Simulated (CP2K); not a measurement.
Two runs for the N K edge of allylamine. Run A: CP2K XAS_TDP, all-electron GAPW, PBEh(45%), aug-cc-pVDZ, TDA, no relativity. Run B differs in one setting.

First lines with a strength over 0.0015. A:

| atom | energy (eV) | states | strength, one atom |
| --- | --- | --- | --- |
| N4 (bonded to C and 2 H) | 397.44 | 1 | 0.0073 |
|  | 398.32 | 1 | 0.0177 |
|  | 398.58 | 1 | 0.0155 |
|  | 399.05 | 1 | 0.0038 |
|  | 399.74 | 1 | 0.0032 |

B:

| atom | energy (eV) | states | strength, one atom |
| --- | --- | --- | --- |
| N4 (bonded to C and 2 H) | 380.23 | 1 | 0.0023 |
|  | 381.49 | 1 | 0.0028 |
|  | 383.24 | 1 | 0.0030 |
|  | 383.30 | 1 | 0.0025 |
|  | 383.35 | 1 | 0.0019 |

Question: Which was it: GW2X switched on, the basis, the functional, scalar relativity switched on?

The functional (functional from PBEh(45%) to PBE; the lines alone don't name the new value). A functional moves all lines by electronvolts and changes their spacings and strengths. Against PBEh(45%) in aug-cc-pVDZ, the leading line moves by -17.21 eV, to 380.23 eV; the strength of N4's goes from 0.0073 to 0.0023, so the two may not be the same state. The next line of N4 over the strength cut lies 1.26 eV higher, against 0.88.

Measured cost of the runs behind these results (CP2K, core-level spectrum, C3H7N, 11 atoms, basis aug-cc-pVDZ), all on 2 threads of Arm Neoverse V2, shared host:

| level | wall time |
| --- | --- |
| PBEh(45%), all-electron | 56 s |
| PBE, all-electron | 44 s |

[Hosts, paths, dates, database ids (printed as entryN), source tags and the programs' standing remarks are cut or masked in the printed files.]
